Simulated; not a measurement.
# Barriers and T(E) in SiC/TaN, part 4 of 5

Is SiC/TaN a contact for electrons or for holes? The semiconductor is SiC zinc blende(111), undoped, with its far face capped by hydrogen, and the metal is TaN rock salt(111), with SiC wurtzite(0001) between them (whole bilayers). After relaxation the nearest pair at the metal is N–Si at 1.77 Å, along the normal. The common net has a side of 3.097 Å, which strains the semiconductor by +0.0 %, the layer between by +0.2 % and the metal by -0.9 %, against typed lattice constants near PBE's. The first steps treat the bulk crystals alone.

PBE DFT, plane waves, PAW files (the session's first sound run).

So far, transmission at the Fermi level (a spin, zone mean): step 5 (the contact's transmission, atomic planes in the barrier 8 …) 8.5e-5. Also channels of the lower lead: step 5 0.00926.

### Step 6. T(E) from the semiconductor into the metal, atomic planes in the barrier 16, gap between the electrodes 22.05 Å

Level of this step: PBE DFT, plane waves, PAW files; ballistic transmission by layer matching between semi-infinite leads.

System of this step: SiC/TaN. The cell holds 45 atoms: 15 C, 15 Si, 7 N, 7 Ta and 1 H. Its edges and angles: a = 3.097 Å, b = 3.097 Å, c = 69.621 Å, α = 90.0°, β = 90.0°, γ = 120.0°. Regions: left electrode, 14 atoms (7 C and 7 Si); barrier, 16 atoms (8 C and 8 Si); right electrode, 14 atoms (7 N and 7 Ta). Vacuum lies along c.

A thicker layer between them.

Input file input.yaml:

```yaml
crystal:
  lattice:
    - [3.097, 0.0, 0.0]
    - [-1.5485, 2.6820806755, 0.0]
    - [0.0, 0.0, 69.6209602817]
  atoms:
    - { symbol: C, position: [0.66666667, 0.33333333, 0.1163442729] }
    - { symbol: Si, position: [0.0, 0.0, 0.1254235693] }
    - { symbol: C, position: [0.0, 0.0, 0.1526648352] }
    - { symbol: Si, position: [0.33333333, 0.66666667, 0.1617441317] }
    - { symbol: C, position: [0.33333333, 0.66666667, 0.1889853976] }
    - { symbol: Si, position: [0.66666667, 0.33333333, 0.198064694] }
    - { symbol: C, position: [0.66666667, 0.33333333, 0.22530596] }
    - { symbol: Si, position: [0.0, 0.0, 0.2343852564] }
    - { symbol: C, position: [0.0, 0.0, 0.2616265224] }
    - { symbol: Si, position: [0.33333333, 0.66666667, 0.2707058188] }
    - { symbol: C, position: [0.33333333, 0.66666667, 0.2979470848] }
    - { symbol: Si, position: [0.66666667, 0.33333333, 0.3070263812] }
    - { symbol: C, position: [0.66666667, 0.33333333, 0.3342752962] }
    - { symbol: Si, position: [0.0, 0.0, 0.3433124637] }
    - { symbol: C, position: [0.0, 0.0, 0.370576385] }
    - { symbol: Si, position: [0.33333333, 0.66666667, 0.3796733867] }
    - { symbol: C, position: [0.33333333, 0.66666667, 0.407020123] }
    - { symbol: Si, position: [0.0, 0.0, 0.4160982914] }
    - { symbol: C, position: [0.0, 0.0, 0.4434444923] }
    - { symbol: Si, position: [0.33333333, 0.66666667, 0.4525488063] }
    - { symbol: C, position: [0.33333333, 0.66666667, 0.4799162605] }
    - { symbol: Si, position: [0.0, 0.0, 0.4889944289] }
    - { symbol: C, position: [0.0, 0.0, 0.5163406298] }
    - { symbol: Si, position: [0.33333333, 0.66666667, 0.5254449438] }
    - { symbol: C, position: [0.33333333, 0.66666667, 0.5528123979] }
    - { symbol: Si, position: [0.0, 0.0, 0.5618905663] }
    - { symbol: C, position: [0.0, 0.0, 0.5892367673] }
    - { symbol: Si, position: [0.33333333, 0.66666667, 0.5983410813] }
    - { symbol: C, position: [0.33333333, 0.66666667, 0.6257085354] }
    - { symbol: Si, position: [0.0, 0.0, 0.6346299004] }
    - { symbol: "N", position: [0.0, 0.0, 0.6599981672] }
    - { symbol: Ta, position: [0.33333333, 0.66666667, 0.6772371494] }
    - { symbol: "N", position: [0.66666667, 0.33333333, 0.6958106723] }
    - { symbol: Ta, position: [0.0, 0.0, 0.7143238445] }
    - { symbol: "N", position: [0.33333333, 0.66666667, 0.7328370167] }
    - { symbol: Ta, position: [0.66666667, 0.33333333, 0.7513501889] }
    - { symbol: "N", position: [0.0, 0.0, 0.7698633612] }
    - { symbol: Ta, position: [0.33333333, 0.66666667, 0.7883765334] }
    - { symbol: "N", position: [0.66666667, 0.33333333, 0.8068897056] }
    - { symbol: Ta, position: [0.0, 0.0, 0.8254028778] }
    - { symbol: "N", position: [0.33333333, 0.66666667, 0.84391605] }
    - { symbol: Ta, position: [0.66666667, 0.33333333, 0.8624292222] }
    - { symbol: "N", position: [0.0, 0.0, 0.8809423944] }
    - { symbol: Ta, position: [0.33333333, 0.66666667, 0.8994555667] }
    - { symbol: H, position: [0.66666667, 0.33333333, 0.1005444333] }
kpoints:
  mp_grid: { grid: [12, 12, 1] }
scf:
  occupations: { method: fermi_dirac, width: 0.1 }
  max_iter: 150
hamiltonian:
  xc: pbe
efield:
  axis: 3
  dipole_correction: true
output:
  transmission:
    kmesh: [18, 18]
    e_range: [-2.5, 2.5]
    de: 0.05
    leads: [[5, 7], [37, 39]]
  dos: { projected: true, e_range: [-6, 5], de: 0.05 }
  write_potential: true
  write_density: true
  volumetric_format: npy
```

Run with:

```
$ dft run input.yaml --threads 4 --pin off --max-ram 10240MiB --backend cpu --events-out ev --progress --plain --runs-dir out
```

Numbers of over 12 decimals in the logs are rounded to 6 here.

What it wrote:

```text
[...]
Crystal: 45 atoms, lattice volume = 578.300 Å³
Basis set: ecut = 420 eV, 11261 PW (Γ)
Bands: 169, of which v1, the nominal top of the filled ones, is band 124 counted from 1 (123 counted from 0)
Symmetry: 6 space group operations
[...]
k-points: 19 of 144 (time reversal used)
[...]
SCF iter   1: F=—  HF=-85548.068662 eV  |F-HF|=—  |Δ(HF+E_count)|=         —  Δρ=7.56e-3  dr2=1.76e1  ethr=1.77e-3  p=-0.088 e·Å  D=-2.74e-2 V/Å  ΔV_dip=1.91 eV  dr2_dipole=1.14e-1  V_vac-E_F(+/−)=5.41/3.57 eV  ⟨swp⟩=8.6  Hψ=16820  notcnv=0  defer=261
[...]
SCF iter  18: F=-85547.792088 eV  HF=-85547.792088 eV  |F-HF|=1.70e-8  |Δ(HF+E_count)|=   3.27e-9  Δρ=6.78e-7  dr2=1.97e-8  ethr=4.05e-11  p=-0.098 e·Å  D=-3.08e-2 V/Å  ΔV_dip=2.14 eV  dr2_dipole=2.19e-10  V_vac-E_F(+/−)=4.91/2.83 eV  ⟨swp⟩=19.9  Hψ=13458  notcnv=0
[...]
SCF 1 converged in 18 iterations: F = -85547.792088 eV  dr2 = 1.97e-8
[...]
transmission: 265 of 2627 steps passed
transmission: 529 of 2627 steps passed
[...]
transmission: 2627 of 2627 steps passed
[...]
SCF converged after 18 iterations
Free energy (F): -85547.792088 eV
[...]
Internal energy: -85547.570694 eV  (E = F + TS)
E sigma→0 (E₀):  -85547.681391 eV
Entropy (-TS):   -0.221394 eV (-4.920 meV/atom)
Fermi energy:    10.747282 eV
Dipole field:    D = -0.030775 V/Å  (p = -0.098353 e·Å, saw-weighted, corrected)
Work function:   Φ+ = 4.9129 eV (in doubt: plateau slope 4.5e-1 eV/Å)   Φ− = 2.8311 eV
[...]
--- Band table (eV; the first three rows and the last of 19) ---
  k-point 0: bands = [... 120 lower, 9.4150, 9.4150, 9.4687, 9.7148, 10.0285, 10.0285, 10.2304, 10.7649, ... 41 higher]
  k-point 1: bands = [... 120 lower, 9.3642, 9.6466, 9.6863, 9.7779, 10.0798, 10.2459, 10.4386, 10.6487, ... 41 higher]
  k-point 2: bands = [... 120 lower, 9.7155, 9.7181, 10.0450, 10.1371, 10.3259, 10.6523, 10.7602, 11.0090, ... 41 higher]
  k-point 18: bands = [... 120 lower, 10.2593, 10.5186, 10.6751, 10.9028, 11.3571, 11.4026, 11.4453, 11.7491, ... 41 higher]
--- Transmission ---
  basis      : 73 plane waves across, 71 finite elements along
  points     : 37, standing for a mesh of 18 x 18
[...]
channels       : 9.259259e-3 a spin
[...]
slowest decay  : 0.0584 /Å at (0.4444, 0.0000)
[...]
channels       : 1.740741e0 a spin
[...]
slowest decay  : 0.0285 /Å at (0.3333, 0.3333)
  junction   : crystal 0 to crystal 1, 19.48 to 54.75 Å
    transmission   : 1.509147e-7 a spin
[...]
```

Elapsed: 3.6 min, on 4 threads of Arm Neoverse V2, shared host; peak memory 3.4 GiB; 14 min of CPU time.

This step gave:

```yaml
free_energy: -85547.7921 eV
fermi_energy: 10.75 eV
transmission_at_the_fermi_level_a_spin_zone_mean: 1.51e-7
potential_step_in_the_lower_lead: 71.5 meV
```

One spin. The transmission, zone mean by energy, zero at the Fermi level:

energy (eV), transmission, zone mean and a bar:
```
    -2.50      0.042 ######
    -2.45      0.057 ########
    -2.35      0.040 ######
    -2.25      0.034 #####
    -2.10      0.034 #####
    -2.05      0.037 #####
    -1.95      0.012 ##
    -1.80      0.008 #
    -1.70      0.022 ###
    -1.55      0.000 
    -1.40      0.000 
    -1.30      0.000 
    -1.15      0.000 
    -1.00      0.000 
    -0.90      0.000 
    -0.75      0.000 
    -0.60      0.000 
    -0.45      0.000 
    -0.35      0.000 
    -0.20      0.000 
    -0.05      0.000 
     0.00      0.000 
     0.05      0.000 
     0.20      0.000 
     0.35      0.000 
     0.45      0.000 
     0.60      0.000 
     0.75      0.000 
     0.90      0.000 
     1.00      0.000 
     1.15      0.000 
     1.30      0.001 
     1.40      0.001 
     1.55      0.010 #
     1.70      0.010 ##
     1.80      0.028 ####
     1.95      0.083 ############
     2.10      0.151 ######################
     2.25      0.162 ########################
     2.35      0.190 ############################
     2.40      0.205 ##############################
     2.50      0.171 #########################
```

One spin. Table of open channels, zone mean by energy, zero at the Fermi level:

```csv
energy (eV),lower lead,upper lead
-2.50,1.08,0.806
-2.35,0.861,0.917
-2.25,0.75,0.920
-2.10,0.583,1.05
-1.95,0.435,1.10
-1.80,0.306,1.15
-1.70,0.287,1.11
-1.55,0.120,1.30
-1.40,0,1.39
-1.30,0,1.35
-1.15,0,1.46
-1.00,0,1.48
-0.90,0,1.5
-0.75,0,1.59
-0.60,0,1.74
-0.45,0,1.72
-0.35,0,1.76
-0.20,0,1.83
-0.05,0.00926,1.76
0.00,0.00926,1.74
0.05,0.0278,1.83
0.20,0.0648,1.80
0.35,0.0648,1.91
0.45,0.120,1.88
0.60,0.139,1.97
0.75,0.176,2.17
0.90,0.213,2.14
1.00,0.269,2.17
1.15,0.306,2.36
1.30,0.343,2.60
1.40,0.343,2.60
1.55,0.435,2.68
1.70,0.509,2.89
1.80,0.528,2.89
1.95,0.602,2.55
2.10,0.602,2.47
2.25,0.639,2.56
2.35,0.75,2.39
2.50,0.843,2.35
```

Transmission over k1 and k2. At 0.0000 eV from the Fermi level.

Values in units of 1e-6, 12 rows by 16 columns, each cell a mean:
```
0.0 0.0 0.0 0.0 0.0 0.0 0.0 0.0 0.0 0.0 0.0 0.0 0.0 0.0 0.0 0.0
0.0 0.0 0.0 0.0 0.0 0.0 0.0 0.0 0.0 0.0 0.0 0.0 0.0 0.0 0.0 0.0
0.0 0.0 0.0 0.0 0.0 0.0 0.0 0.0 0.0 0.0 0.0 0.0 0.0 0.0 0.0 0.0
0.0 0.0 0.0 0.0 0.0 0.0 0.0 0.0 0.0 0.0 0.0 0.0 0.0 0.0 0.0 0.0
0.0 0.0 0.0 0.0 0.0 0.0 0.0 0.0 0.0 0.0 0.0 0.0 0.0 0.0 0.0 0.0
9.7 0.0 0.0 0.0 0.0 0.0 0.0 0.0 0.0 0.0 0.0 0.0 0.0 0.0 0.0 0.0
0.0 0.0 0.0 0.0 0.0 0.0 0.0 0.0 0.0 0.0 0.0 0.0 0.0 0.0 0.0 0.0
0.0 0.0 0.0 0.0 0.0 0.0 0.0 0.0 0.0 0.0 0.0 0.0 0.0 0.0 0.0 0.0
0.0 0.0 0.0 0.0 0.0 0.0 0.0 0.0 0.0 0.0 0.0 0.0 0.0 0.0 0.0 0.0
0.0 0.0 0.0 0.0 0.0 0.0 0.0 0.0 0.0 0.0 0.0 0.0 0.0 0.0 0.0 0.0
0.0 0.0 0.0 0.0 0.0 0.0 0.0 0.0 0.0 0.0 0.0 0.0 0.0 0.0 0.0 0.0
9.7 0.0 0.0 0.0 0.0 0.0 0.0 0.0 9.7 0.0 0.0 0.0 0.0 0.0 0.0 0.0
```
Columns: k1 (b1) from -0.5 to 0.444; rows upwards: k2 (b2) from -0.5 to 0.444.

Projected DOS an atom over height of the atomic layer and energy from the Fermi level. Layers: H C Si C Si C Si C Si C Si C Si C Si C Si C Si C Si C Si C Si C Si C Si C Si N Ta N Ta N Ta N Ta N Ta N Ta N Ta; projections on atoms miss part of the total, and the computed bands can run out at the top of the range; a column is the mean of 3 neighbouring layers, the last of those left over.

Ten even steps from '0' (0.00 states/eV) to '9' (1.21 states/eV), each cell a mean:
```
222122223234545
223222212123435
222222223233434
122222222155855
111111212254858
011011222146969
000011111035959
000000000034648
000000000022435
000000000022325
000000000022325
000000000012325
000000000011224
111100000011214
132312121201213
253433232410112
253435464631101
254535454431000
254534343441000
243434343441110
232333232332222
322323232244354
```
Columns: height of the atomic layer (Å) from 7.94 to 61.3 (not evenly spaced); rows upwards: energy from the Fermi level (eV) from -6 to 5.

The semiconductor's channels close between -1.50 and -0.05 eV. In the worse lead the potential repeats within 72 meV, which the program flags as too much for a lead, so a field runs through the lead, as a polar stacking gives, or the lead is short. At one or more of this run's solves the program warned of density in the dipole ramp over its bound, where dipole, forces and levels can be off.

### Step 7. The first cell with another functional, cutoff 500 eV

This step: r2SCAN DFT, plane waves, PAW files; ballistic transmission by layer matching between semi-infinite leads.

System of this step: SiC/TaN. The cell holds 37 atoms: 11 C, 11 Si, 7 N, 7 Ta and 1 H. Its edges and angles: a = 3.097 Å, b = 3.097 Å, c = 59.471 Å, α = 90.0°, β = 90.0°, γ = 120.0°. Regions: left electrode, 14 atoms (7 C and 7 Si); barrier, 8 atoms (4 C and 4 Si); right electrode, 14 atoms (7 N and 7 Ta). Vacuum lies along c.

r2SCAN opens the gap somewhat, so the first cell is run again with it to see how the barriers share the change.

Input file input.yaml:

```yaml
crystal:
  lattice:
    - [3.097, 0.0, 0.0]
    - [-1.5485, 2.6820806755, 0.0]
    - [0.0, 0.0, 59.4707620985]
  atoms:
    - { symbol: C, position: [0.66666667, 0.33333333, 0.1362013822] }
    - { symbol: Si, position: [0.0, 0.0, 0.1468302915] }
    - { symbol: C, position: [0.0, 0.0, 0.1787209724] }
    - { symbol: Si, position: [0.33333333, 0.66666667, 0.1893498817] }
    - { symbol: C, position: [0.33333333, 0.66666667, 0.2212405625] }
    - { symbol: Si, position: [0.66666667, 0.33333333, 0.2318694718] }
    - { symbol: C, position: [0.66666667, 0.33333333, 0.2637601527] }
    - { symbol: Si, position: [0.0, 0.0, 0.274389062] }
    - { symbol: C, position: [0.0, 0.0, 0.3062797429] }
    - { symbol: Si, position: [0.33333333, 0.66666667, 0.3169086521] }
    - { symbol: C, position: [0.33333333, 0.66666667, 0.348799333] }
    - { symbol: Si, position: [0.66666667, 0.33333333, 0.3594282423] }
    - { symbol: C, position: [0.66666667, 0.33333333, 0.3913278778] }
    - { symbol: Si, position: [0.0, 0.0, 0.4019074678] }
    - { symbol: C, position: [0.0, 0.0, 0.4338246707] }
    - { symbol: Si, position: [0.33333333, 0.66666667, 0.4444743071] }
    - { symbol: C, position: [0.33333333, 0.66666667, 0.4764884595] }
    - { symbol: Si, position: [0.0, 0.0, 0.4871160482] }
    - { symbol: C, position: [0.0, 0.0, 0.5191295739] }
    - { symbol: Si, position: [0.33333333, 0.66666667, 0.5297877707] }
    - { symbol: C, position: [0.33333333, 0.66666667, 0.5618261769] }
    - { symbol: Si, position: [0.0, 0.0, 0.5722701998] }
    - { symbol: "N", position: [0.0, 0.0, 0.6019682065] }
    - { symbol: Ta, position: [0.33333333, 0.66666667, 0.6221494595] }
    - { symbol: "N", position: [0.66666667, 0.33333333, 0.6438930265] }
    - { symbol: Ta, position: [0.0, 0.0, 0.6655659424] }
    - { symbol: "N", position: [0.33333333, 0.66666667, 0.6872388584] }
    - { symbol: Ta, position: [0.66666667, 0.33333333, 0.7089117743] }
    - { symbol: "N", position: [0.0, 0.0, 0.7305846902] }
    - { symbol: Ta, position: [0.33333333, 0.66666667, 0.7522576062] }
    - { symbol: "N", position: [0.66666667, 0.33333333, 0.7739305221] }
    - { symbol: Ta, position: [0.0, 0.0, 0.795603438] }
    - { symbol: "N", position: [0.33333333, 0.66666667, 0.817276354] }
    - { symbol: Ta, position: [0.66666667, 0.33333333, 0.8389492699] }
    - { symbol: "N", position: [0.0, 0.0, 0.8606221858] }
    - { symbol: Ta, position: [0.33333333, 0.66666667, 0.8822951018] }
    - { symbol: H, position: [0.66666667, 0.33333333, 0.1177048982] }
kpoints:
  mp_grid: { grid: [12, 12, 1] }
scf:
  occupations: { method: fermi_dirac, width: 0.1 }
  max_iter: 150
hamiltonian:
  xc: r2scan
efield:
  axis: 3
  dipole_correction: true
output:
  transmission:
    kmesh: [18, 18]
    e_range: [-2.5, 2.5]
    de: 0.05
    leads: [[5, 7], [29, 31]]
  dos: { projected: true, e_range: [-6, 5], de: 0.05 }
  write_potential: true
  write_density: true
  volumetric_format: npy
```

What it wrote:

```text
[...]
Crystal: 37 atoms, lattice volume = 493.988 Å³
Basis set: ecut = 500 eV, 12637 PW (Γ), exchange–correlation on 96×96×1800 points (64 copies of the dense FFT grid, shifted against one another)
Bands: 145, of which v1, the nominal top of the filled ones, is band 108 counted from 1 (107 counted from 0)
Symmetry: 6 space group operations
[...]
k-points: 19 of 144 (time reversal used)
[...]
SCF iter   1: F=—  HF=-82136.322722 eV  |F-HF|=—  |Δ(HF+E_count)|=         —  Δρ=9.29e-3  dr2=1.12e1  dr2_τ=3.01e0  ethr=1.77e-3  p=-0.107 e·Å  D=-3.93e-2 V/Å  ΔV_dip=2.34 eV  dr2_dipole=2.25e-4  V_vac-E_F(+/−)=5.50/3.19 eV  ⟨swp⟩=8.7  Hψ=14636  notcnv=0  defer=156
[...]
SCF iter  20: F=-82136.990383 eV  HF=-82136.990383 eV  |F-HF|=9.21e-8  |Δ(HF+E_count)|=   2.74e-8  Δρ=1.33e-6  dr2=8.08e-8  dr2_τ=8.43e-10  ethr=4.65e-11  p=-0.109 e·Å  D=-4.00e-2 V/Å  ΔV_dip=2.38 eV  dr2_dipole=2.23e-8  V_vac-E_F(+/−)=5.03/2.67 eV  ⟨swp⟩=18.4  Hψ=13400  notcnv=0
[...]
SCF 1 converged in 20 iterations: F = -82136.990383 eV  dr2 = 8.08e-8
[...]
transmission: 167 of 1665 steps passed
transmission: 339 of 1665 steps passed
[...]
transmission: 1665 of 1665 steps passed
[...]
SCF converged after 20 iterations
Free energy (F): -82136.990383 eV
[...]
Internal energy: -82136.781874 eV  (E = F + TS)
E sigma→0 (E₀):  -82136.886128 eV
Entropy (-TS):   -0.208508 eV (-5.635 meV/atom)
Fermi energy:    10.825781 eV
Dipole field:    D = -0.039892 V/Å  (p = -0.108903 e·Å, saw-weighted, corrected)
Work function:   Φ+ = 5.0274 eV (in doubt: plateau slope 1.6e-1 eV/Å)   Φ− = 2.6754 eV
[...]
--- Band table (eV; the first three rows and the last of 19) ---
  k-point 0: bands = [... 104 lower, 9.4509, 9.4509, 9.5016, 9.8096, 10.0851, 10.0851, 10.3275, 10.8465, ... 33 higher]
  k-point 1: bands = [... 104 lower, 9.3679, 9.6852, 9.7454, 9.8283, 10.1655, 10.3060, 10.5216, 10.7436, ... 33 higher]
  k-point 2: bands = [... 104 lower, 9.7551, 9.7618, 10.1191, 10.1931, 10.3878, 10.7563, 10.8347, 11.0992, ... 33 higher]
  k-point 18: bands = [... 104 lower, 10.3207, 10.5941, 10.7458, 10.9867, 11.4645, 11.4962, 11.5466, 12.1402, ... 33 higher]
--- Transmission ---
  basis      : 85 plane waves across, 45 finite elements along
  points     : 37, standing for a mesh of 18 x 18
[...]
channels       : 9.259259e-3 a spin
[...]
slowest decay  : 0.0750 /Å at (0.4444, 0.0000)
[...]
channels       : 1.740741e0 a spin
[...]
slowest decay  : 0.0312 /Å at (0.3333, 0.3333)
  junction   : crystal 0 to crystal 1, 19.48 to 44.60 Å
    transmission   : 5.928398e-5 a spin
[...]
```

Run time: 4.1 min. Hardware: 4 threads; peak memory 4 GiB.

Numbers from this step:

| Item | Value |
| --- | --- |
| free energy | -82136.9904 eV |
| Fermi energy | 10.83 eV |
| transmission at the Fermi level (a spin, zone mean) | 5.93e-5 |
| potential step in the lower lead | 57.3 meV |
| potential step in the upper lead | 74.1 meV |

One spin. Transmission, zone mean against energy, zero at the Fermi level:

```csv
energy (eV),"transmission, zone mean"
-2.400,0.0117
-2.200,0.0141
-2.000,0.00174
-1.800,1.9e-4
-1.600,0
-1.400,0
-1.200,0
-1.000,0
-0.800,0
-0.600,0
-0.400,0
-0.200,0
0.000,5.9e-5
0.200,3.9e-4
0.400,4.7e-4
0.600,9.2e-4
0.800,9.7e-4
1.000,0.00106
1.200,0.00153
1.400,0.00232
1.600,0.00722
1.800,0.0200
2.000,0.0596
2.200,0.141
2.400,0.156
```

One spin. Open channels, zone mean against energy, zero at the Fermi level:

```csv
energy (eV),lower lead,upper lead
-2.400,0.509,0.917
-2.200,0.380,1.01
-2.000,0.194,1.11
-1.800,0.0463,1.11
-1.600,0,1.30
-1.400,0,1.35
-1.200,0,1.48
-1.000,0,1.56
-0.800,0,1.59
-0.600,0,1.74
-0.400,0,1.76
-0.200,0,1.83
0.000,0.00926,1.74
0.200,0.0648,1.78
0.400,0.0648,1.90
0.600,0.139,1.95
0.800,0.176,2.17
1.000,0.213,2.10
1.200,0.306,2.32
1.400,0.343,2.58
1.600,0.398,2.60
1.800,0.509,2.74
2.000,0.565,2.51
2.200,0.602,2.46
2.400,0.639,2.31
```

Transmission over k1 and k2. At 0.0000 eV from the Fermi level.

Ten even steps from '0' (0.00 × 1e-3) to '9' (6.40 × 1e-3):
```
000000000000000000
000000000000000000
000000000000000000
000000000000000000
000000000000000000
000000000000000000
000000000000000000
000000000000000000
900000000000000000
000000000000000000
000000000000000000
000000000000000000
000000000000000000
000000000000000000
000000000000000000
000000000000000000
000000000000000000
900000000900000000
```
Columns: k1 (b1) from -0.5 to 0.444; rows upwards: k2 (b2) from -0.5 to 0.444.

Projected DOS an atom over height of the atomic layer and energy from the Fermi level. Layers: H C Si C Si C Si C Si C Si C Si C Si C Si C Si C Si C Si N Ta N Ta N Ta N Ta N Ta N Ta N Ta; projections on atoms miss part of the total, and the computed bands can run out at the top of the range; a column is the mean of 3 neighbouring layers, the last of those left over.

Ten even steps from '_' (0.00 states/eV) to '@' (1.74 states/eV), each cell a mean:
```
................--::--::++
................::::--::++
....::..........::::::..--
................++--++::**
__________......++--++--%%
__________....__**==**==%%
________________++--++--@@
________________==::==::##
________________--..--::++
________________--..::::==
________________::..::..**
________________::..::..%%
________________......__**
________________........++
........__..____..__....--
..::..::........____....::
..--::--::--::--________..
..--::--::--::--__________
..--::--::--::--..________
..--::--::--::--..________
..--::--::::::--........__
..::..::::::..::..::..::..
```
Columns: height of the atomic layer (Å) from 7.94 to 52.5 (not evenly spaced); rows upwards: energy from the Fermi level (eV) from -6 to 5.

The semiconductor's channels close between -1.80 and -0.05 eV. In the worse lead the potential repeats within 74 meV, which the program flags as too much for a lead, so the metal lead, which has this step, is on the short side. At one or more of this run's solves the program warned of density in the dipole ramp over its bound, where dipole, forces and levels can be off.

(Part 4 of 5 ends here.)

[Logs are printed without paths, hosts, clocks, repeated set-up lines and the standing remarks that a program may print on its own settings, such as how far it seeks lower states.]

[Hosts, paths, dates, database ids (printed as entryN), source tags and the programs' standing remarks are cut or masked in the printed files.]
